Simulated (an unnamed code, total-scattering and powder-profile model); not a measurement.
# One structure, several PDFs: BaLiGe

Space group P-6m2 (no. 187), a = 4.9654 Å, c = 3.9989 Å.

```
site  atom    x    y    z
  1e    Ba  2/3  1/3    0
  1d    Ge  1/3  2/3  1/2
  1b    Li    0    0  1/2
```

The structure is made up (other elements in a known structure type) and was relaxed with DFT (PBE) in that symmetry; it need not be stable.

G(r) = 4πr[ρ(r) − ρ₀] is calculated in real space: each pair gives a Gaussian of variance (Ui + Uj)(1 − δ₂/r² + Qbroad²r²) and weight bi bj/⟨b⟩², damped by exp(−(Qdamp r)²/2) and cut at Qmax. Base settings: X-ray weights (bi = Z), Uiso Ba 0.009, Ge 0.0092, Li 0.0153 Å², Qmax 27 Å⁻¹, Qdamp 0.04 Å⁻¹, Qbroad 0.017 Å⁻¹, δ₂ 2 Å², r up to 20.0 Å.

Maxima of clear prominence from the shortest distance on (24 at most), r in Å (G in Å⁻²): 3.49 (6.2), 4.00 (0.6), 4.96 (3.6), 6.38 (6.4), 7.86 (3.4), 8.55 (0.0), 9.49 (7.9), 10.58 (3.6), 11.75 (2.7), 12.69 (4.5), 13.77 (3.6), 14.39 (-0.1), 14.80 (-1.1), 15.39 (7.6), 16.01 (1.7), 16.93 (-0.6), 17.75 (2.7), 18.25 (3.2), 18.87 (3.9), 19.63 (0.5).

Change: Uiso to Ba 0.018, Ge 0.0184, Li 0.0306.

Maxima: 3.50 (3.9), 4.96 (1.9), 6.37 (4.9), 7.87 (1.8), 9.51 (5.7), 10.58 (2.3), 11.76 (1.8), 12.78 (3.6), 13.77 (1.4), 14.43 (-1.0), 15.39 (5.1), 16.00 (0.4), 18.21 (2.2), 18.87 (1.9), 19.68 (-0.7). Against the base, the maximum nearest 3.49 Å goes from 6.2 to 3.9 Å⁻² (shells may merge or split there), the r.m.s. of G beyond 14.0 Å goes from 2.43 to 1.84 and the largest change of G is -2.4 Å⁻², at 15.4 Å. Widths go as √(Ui + Uj), so peaks sink and close shells merge.

Change: Uiso to Ba 0.036, Ge 0.0368, Li 0.0612.

Maxima: 3.51 (2.5), 4.95 (0.7), 6.36 (3.6), 7.93 (0.8), 9.54 (3.7), 10.56 (1.0), 11.77 (0.7), 12.81 (2.6), 13.78 (0.0), 15.40 (3.2), 18.00 (1.8). Against the base, the maximum nearest 3.49 Å goes from 6.2 to 2.5 Å⁻² (shells may merge or split there), the r.m.s. of G beyond 14.0 Å goes from 2.43 to 1.47 and the largest change of G is -4.3 Å⁻², at 15.4 Å. Widths go as √(Ui + Uj), so peaks sink and close shells merge.

Measured cost of a run of the study that this comes from (unnamed code, cell relaxation, PBE, BaLiGe, 3 atoms, k-mesh 6×6×7, cutoff 420 eV): 7.1 s on 4 threads of Intel Xeon Platinum 8375C at 2.90GHz (Ice Lake), shared host.

[Logs are printed without paths, hosts, clocks, repeated set-up lines and the standing remarks that a program may print on its own settings, such as how far it seeks lower states.]

[A formula made up here can match a known compound.]
